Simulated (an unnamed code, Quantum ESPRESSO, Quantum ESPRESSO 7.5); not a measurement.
**Evanescent states of CaTiO3, cubic perovskite type, lattice constant set to 3.831 Å**

How good a tunnel barrier is CaTiO3, cubic perovskite type, lattice constant set to 3.831 Å?

Program: Quantum ESPRESSO 7.5. Level of theory: plane-wave DFT, LDA, PseudoDojo norm-conserving pseudopotentials (cross-check by the unnamed code with PAW datasets). Results are calculated unless marked as measured.

**1. The structure**

Symmetry: Pm-3m, No. 221, cubic system. Conventional cell: a = 3.831 Å, b = 3.831 Å, c = 3.831 Å, α = 90.00°, β = 90.00°, γ = 90.00°. Ca has 12 O at 2.71 Å nearest. O has 2 Ti at 1.92 Å and 4 Ca at 2.71 Å nearest. Nearest to Ti lie 6 O at 1.92 Å. Farther neighbours and most contacts between anions are not listed.

As a file:

```cif
data_structure
_symmetry_space_group_name_H-M 'Pm-3m'
_symmetry_Int_Tables_number 221
_cell_length_a 3.8310
_cell_length_b 3.8310
_cell_length_c 3.8310
_cell_angle_alpha 90.000
_cell_angle_beta 90.000
_cell_angle_gamma 90.000
_cell_volume 56.23
loop_
_atom_site_label
_atom_site_type_symbol
_atom_site_symmetry_multiplicity
_atom_site_Wyckoff_symbol
_atom_site_fract_x
_atom_site_fract_y
_atom_site_fract_z
_atom_site_occupancy
Ca1 Ca 1 a 0.00000 0.00000 0.00000 1
O1 O 3 c 0.50000 0.50000 0.00000 1
Ti1 Ti 1 b 0.50000 0.50000 0.50000 1
```

**2. Ground state**

pwcond needs a cell whose third axis lies along the current and stands perpendicular to the other two.

Contents of scf.in:

```
&control
  prefix = 'scf'
  outdir = './out'
  pseudo_dir = './pseudo'
  calculation = 'scf'
  tprnfor = .true.
/
&system
  ibrav = 0
  nat = 5
  ntyp = 3
  ecutwfc = 76
  ecutrho = 304
  occupations = 'fixed'
  nbnd = 24
/
&electrons
  conv_thr = 1e-09
  mixing_beta = 0.6
  electron_maxstep = 120
/
ATOMIC_SPECIES
  Ca  40.0780  Ca.dojo-sr-lda-0.4.1-standard.upf
  O   15.9990  O.dojo-sr-lda-0.4.1-standard.upf
  Ti  47.8670  Ti.dojo-sr-lda-0.4.1-standard.upf
CELL_PARAMETERS angstrom
  3.83100000000000 0.00000000000000 0.00000000000000
  0.00000000000000 3.83100000000000 0.00000000000000
  0.00000000000000 0.00000000000000 3.83100000000000
ATOMIC_POSITIONS crystal
  Ca  0.000000000000 0.000000000000 0.000000000000
  O   0.500000000000 0.500000000000 0.000000000000
  Ti  0.500000000000 0.500000000000 0.500000000000
  O   0.500000000000 0.000000000000 0.500000000000
  O   0.000000000000 0.500000000000 0.500000000000
K_POINTS automatic
  6 6 6 0 0 0
```

Run with:

```
$ OMP_NUM_THREADS=1 mpirun -n 2 pw.x -nk 2 -in scf.in > scf.out
```

Output:

```text
Program PWSCF v.7.5 starts
[citation notice left out]

     Parallel version (MPI & OpenMP), running on       2 processor cores
     Number of MPI processes:                 2
     Threads/MPI process:                     1

     MPI processes distributed on     1 nodes
[...]
Current dimensions of program PWSCF are:
     Max number of different atomic species (ntypx) = 10
     Max number of k-points (npk) =  40000
     Max angular momentum in pseudopotentials (lmaxx) =  4
     Message from routine setup:
     using ibrav=0 with symmetry is DISCOURAGED, use correct ibrav instead

     K-points division:     npool     =       2
     Subspace diagonalization in iterative solution of the eigenvalue problem:
     a serial algorithm will be used

     G-vector sticks info
     --------------------
     sticks:   dense  smooth     PW     G-vecs:    dense   smooth      PW
     Sum        1265    1265    373                33881    33881    5449

     Using Slab Decomposition

     bravais-lattice index     =            0
     lattice parameter (alat)  =       7.2395  a.u.
     unit-cell volume          =     379.4312 (a.u.)^3
     number of atoms/cell      =            5
     number of atomic types    =            3
     number of electrons       =        40.00
     number of Kohn-Sham states=           24
     kinetic-energy cutoff     =      76.0000  Ry
     charge density cutoff     =     304.0000  Ry
     scf convergence threshold =      1.0E-09
     mixing beta               =       0.6000
     number of iterations used =            8  plain     mixing
     Exchange-correlation= SLA  PW   NOGX NOGC
                           (   1   4   0   0   0   0   0)

     celldm(1)=   7.239541  celldm(2)=   0.000000  celldm(3)=   0.000000
     celldm(4)=   0.000000  celldm(5)=   0.000000  celldm(6)=   0.000000

     crystal axes: (cart. coord. in units of alat)
               a(1) = (   1.000000   0.000000   0.000000 )
               a(2) = (   0.000000   1.000000   0.000000 )
               a(3) = (   0.000000   0.000000   1.000000 )

     reciprocal axes: (cart. coord. in units 2 pi/alat)
               b(1) = (  1.000000  0.000000  0.000000 )
               b(2) = (  0.000000  1.000000  0.000000 )
               b(3) = (  0.000000  0.000000  1.000000 )

     PseudoPot. # 1 for Ca read from file:
     ./pseudo/Ca.dojo-sr-lda-0.4.1-standard.upf
     Pseudo is Norm-conserving + core correction, Zval = 10.0
     Generated using ONCVPSP code by D. R. Hamann
     Using radial grid of 1724 points,  6 beta functions with:
                l(1) =   0
                l(2) =   0
                l(3) =   1
                l(4) =   1
                l(5) =   2
                l(6) =   2

     PseudoPot. # 2 for O  read from file:
     ./pseudo/O.dojo-sr-lda-0.4.1-standard.upf
     Pseudo is Norm-conserving + core correction, Zval =  6.0
     Generated using ONCVPSP code by D. R. Hamann
     Using radial grid of  926 points,  5 beta functions with:
                l(1) =   0
                l(2) =   0
                l(3) =   1
                l(4) =   1
                l(5) =   2

     PseudoPot. # 3 for Ti read from file:
     ./pseudo/Ti.dojo-sr-lda-0.4.1-standard.upf
     Pseudo is Norm-conserving + core correction, Zval = 12.0
     Generated using ONCVPSP code by D. R. Hamann
     Using radial grid of 1568 points,  6 beta functions with:
                l(1) =   0
                l(2) =   0
                l(3) =   1
                l(4) =   1
                l(5) =   2
                l(6) =   2

     atomic species   valence    mass     pseudopotential
     Ca               10.00    40.07800     Ca( 1.00)
     O                 6.00    15.99900     O ( 1.00)
     Ti               12.00    47.86700     Ti( 1.00)

     48 Sym. Ops., with inversion, found

   Cartesian axes

     site n.     atom                  positions (alat units)
         1        Ca     tau(   1) = (   0.0000000   0.0000000   0.0000000  )
         2        O      tau(   2) = (   0.5000000   0.5000000   0.0000000  )
         3        Ti     tau(   3) = (   0.5000000   0.5000000   0.5000000  )
         4        O      tau(   4) = (   0.5000000   0.0000000   0.5000000  )
         5        O      tau(   5) = (   0.0000000   0.5000000   0.5000000  )

     number of k points=    20
                       cart. coord. in units 2pi/alat
        k(    1) = (   0.0000000   0.0000000   0.0000000), wk =   0.0092593
        k(    2) = (   0.0000000   0.0000000   0.1666667), wk =   0.0555556
        k(    3) = (   0.0000000   0.0000000   0.3333333), wk =   0.0555556
        k(    4) = (   0.0000000   0.0000000  -0.5000000), wk =   0.0277778
        k(    5) = (   0.0000000   0.1666667   0.1666667), wk =   0.1111111
        k(    6) = (   0.0000000   0.1666667   0.3333333), wk =   0.2222222
        k(    7) = (   0.0000000   0.1666667  -0.5000000), wk =   0.1111111
        k(    8) = (   0.0000000   0.3333333   0.3333333), wk =   0.1111111
        k(    9) = (   0.0000000   0.3333333  -0.5000000), wk =   0.1111111
        k(   10) = (   0.0000000  -0.5000000  -0.5000000), wk =   0.0277778
[...]
k(   20) = (  -0.5000000  -0.5000000  -0.5000000), wk =   0.0092593

     Dense  grid:    33881 G-vectors     FFT dimensions: (  45,  45,  45)

     Estimated max dynamical RAM per process >      54.92 MB

     Estimated total dynamical RAM >     101.57 MB

     Check: negative core charge=   -0.000002

     Initial potential from superposition of free atoms

     starting charge      39.9944, renormalised to      40.0000
     Starting wfcs are   27 randomized atomic wfcs

     total cpu time spent up to now is        0.7 secs

     per-process dynamical memory:    43.2 Mb

     Self-consistent Calculation

     iteration #  1     ecut=    76.00 Ry     beta= 0.60
     Davidson diagonalization with overlap
     ethr =  1.00E-02,  avg # of iterations =  2.0

     total cpu time spent up to now is        1.5 secs

     total energy              =    -294.98008088 Ry
     estimated scf accuracy    <       1.67939236 Ry

     iteration #  2     ecut=    76.00 Ry     beta= 0.60
[...]
total energy              =    -294.23882636 Ry
     estimated scf accuracy    <       7.81035881 Ry

     iteration #  3     ecut=    76.00 Ry     beta= 0.60
[...]
total energy              =    -295.80153669 Ry
     estimated scf accuracy    <       0.27437830 Ry

     iteration #  4     ecut=    76.00 Ry     beta= 0.60
[...]
total energy              =    -295.76434732 Ry
     estimated scf accuracy    <       0.12212763 Ry

     iteration #  5     ecut=    76.00 Ry     beta= 0.60
[...]
total energy              =    -295.79632679 Ry
     estimated scf accuracy    <       0.00591074 Ry

     iteration #  6     ecut=    76.00 Ry     beta= 0.60
[...]
total energy              =    -295.79776367 Ry
     estimated scf accuracy    <       0.00086432 Ry

     iteration #  7     ecut=    76.00 Ry     beta= 0.60
[...]
total energy              =    -295.79811016 Ry
     estimated scf accuracy    <       0.00032476 Ry

     iteration #  8     ecut=    76.00 Ry     beta= 0.60
[...]
total energy              =    -295.79817220 Ry
     estimated scf accuracy    <       0.00000197 Ry

     iteration #  9     ecut=    76.00 Ry     beta= 0.60
[...]
c_bands:  1 eigenvalues not converged
[...]
total energy              =    -295.79817567 Ry
     estimated scf accuracy    <       0.00000137 Ry

     iteration # 10     ecut=    76.00 Ry     beta= 0.60
[...]
total energy              =    -295.79817564 Ry
     estimated scf accuracy    <       0.00000025 Ry

     iteration # 11     ecut=    76.00 Ry     beta= 0.60
[...]
total energy              =    -295.79817574 Ry
     estimated scf accuracy    <          7.4E-09 Ry

     iteration # 12     ecut=    76.00 Ry     beta= 0.60
[...]
total energy              =    -295.79817574 Ry
     estimated scf accuracy    <          4.7E-09 Ry

     iteration # 13     ecut=    76.00 Ry     beta= 0.60
[...]
End of self-consistent calculation

          k = 0.0000 0.0000 0.0000 (  4169 PWs)   bands (ev):

   -46.2845 -29.3925 -22.9232 -22.9232 -22.9232 -10.5946 -10.5946 -10.5946
    -8.0584  -6.9004  -6.9004   6.1830   6.1830   6.1830   8.0955   8.0955
     8.0955   8.8922   8.8922   8.8922  11.2153  11.2153  11.2153  13.8527

          k = 0.0000 0.0000 0.1667 (  4232 PWs)   bands (ev):

   -46.2840 -29.3906 -22.9466 -22.9222 -22.9222 -10.6774 -10.5913 -10.5913
    -7.8725  -6.8887  -6.8026   5.8602   6.1902   6.1902   7.7133   7.7133
     7.8504   8.0493   8.7571   8.7571  11.2663  11.8576  11.8576  14.0688

          k = 0.0000 0.0000 0.3333 (  4228 PWs)   bands (ev):

   -46.2829 -29.3869 -22.9928 -22.9201 -22.9201 -10.8272 -10.5846 -10.5846
    -7.5034  -6.8651  -6.5951   5.1516   6.2574   6.2574   6.8970   7.0328
     7.0328   7.4265   8.6343   8.6343  11.3746  12.9053  12.9053  14.1393

          k = 0.0000 0.0000-0.5000 (  4220 PWs)   bands (ev):

   -46.2824 -29.3851 -23.0157 -22.9190 -22.9190 -10.8961 -10.5813 -10.5813
    -7.3217  -6.8532  -6.4798   4.7512   6.4189   6.4189   6.4835   6.6146
     6.6146   7.2387   8.5917   8.5917  11.4320  13.3886  13.3886  14.1486

          k = 0.0000 0.1667 0.1667 (  4230 PWs)   bands (ev):

   -46.2834 -29.3887 -22.9460 -22.9454 -22.9211 -10.6895 -10.6381 -10.5877
    -7.7097  -6.8381  -6.7486   5.6551   6.0415   6.1924   6.9779   7.4614
     7.9375   8.0268   8.3458   8.5218  11.8120  11.9653  12.1568  14.4464

          k = 0.0000 0.1667 0.3333 (  4246 PWs)   bands (ev):

   -46.2824 -29.3849 -22.9922 -22.9439 -22.9191 -10.8015 -10.6347 -10.5806
    -7.3977  -6.7957  -6.5519   5.0938   5.7055   6.2436   6.2612   6.9119
     7.2030   7.9927   8.2316   8.3097  11.9542  12.9189  12.9355  14.6361

[...]
highest occupied, lowest unoccupied level (ev):     9.3425   11.2153

!    total energy              =    -295.79817574 Ry
     estimated scf accuracy    <          6.2E-10 Ry

     The total energy is the sum of the following terms:
     one-electron contribution =     -86.23399351 Ry
     hartree contribution      =      63.76363283 Ry
     xc contribution           =     -56.71621628 Ry
     ewald contribution        =    -216.61159877 Ry

     convergence has been achieved in  13 iterations

     Forces acting on atoms (cartesian axes, Ry/au):

     atom    1 type  1   force =     0.00000000    0.00000000    0.00000000
     atom    2 type  2   force =     0.00000000    0.00000000    0.00000000
     atom    3 type  3   force =     0.00000000    0.00000000    0.00000000
     atom    4 type  2   force =     0.00000000    0.00000000    0.00000000
     atom    5 type  2   force =     0.00000000    0.00000000    0.00000000

     Total force =     0.000000     Total SCF correction =     0.000000

[...]
=------------------------------------------------------------------------------=
   JOB DONE.
=------------------------------------------------------------------------------=
```

Run time: 13 s. Hardware: 2 MPI ranks of Intel Xeon 6975P-C (Granite Rapids), shared host; peak memory 0.19 GiB.

Numbers from this step:

```
free energy                          : -4024.5392 eV
valence top, on the run's zero       : 9.342 eV
conduction bottom, on the run's zero : 11.22 eV
gap by band count                    : 1.873 eV
```

The program's own clock; routines nest. Time by routine:

```
     routine  wall time (s)  calls
       PWSCF          12.74      1
   electrons           11.9      1
     c_bands          10.39     13
     cegterg           8.98    130
       h_psi           7.56    721
        fftw           6.45  20636
    vloc_psi           6.33    721
    sum_band           1.39     13
      calbec           0.69    761
    init_run           0.68      1
h_psi:calbec           0.63    721
  add_vuspsi           0.55    721
     wfcinit           0.41      1
   init_us_2           0.32    280
```

The run needed 13 iterations to bring the estimated error under 1e-09 Ry.

[end of part 1 of 4]

[Logs are printed without paths, hosts, clocks, repeated set-up lines and the standing remarks that a program may print on its own settings, such as how far it seeks lower states.]

[Hosts, paths, dates, database ids (printed as entryN), source tags and the programs' standing remarks are cut or masked in the printed files.]

[Maps of the electrostatic potential energy from the unnamed code leave out the sawtooth potential of an applied field or a dipole correction, so their vacuum need not be flat; planar profiles and work functions include it.]
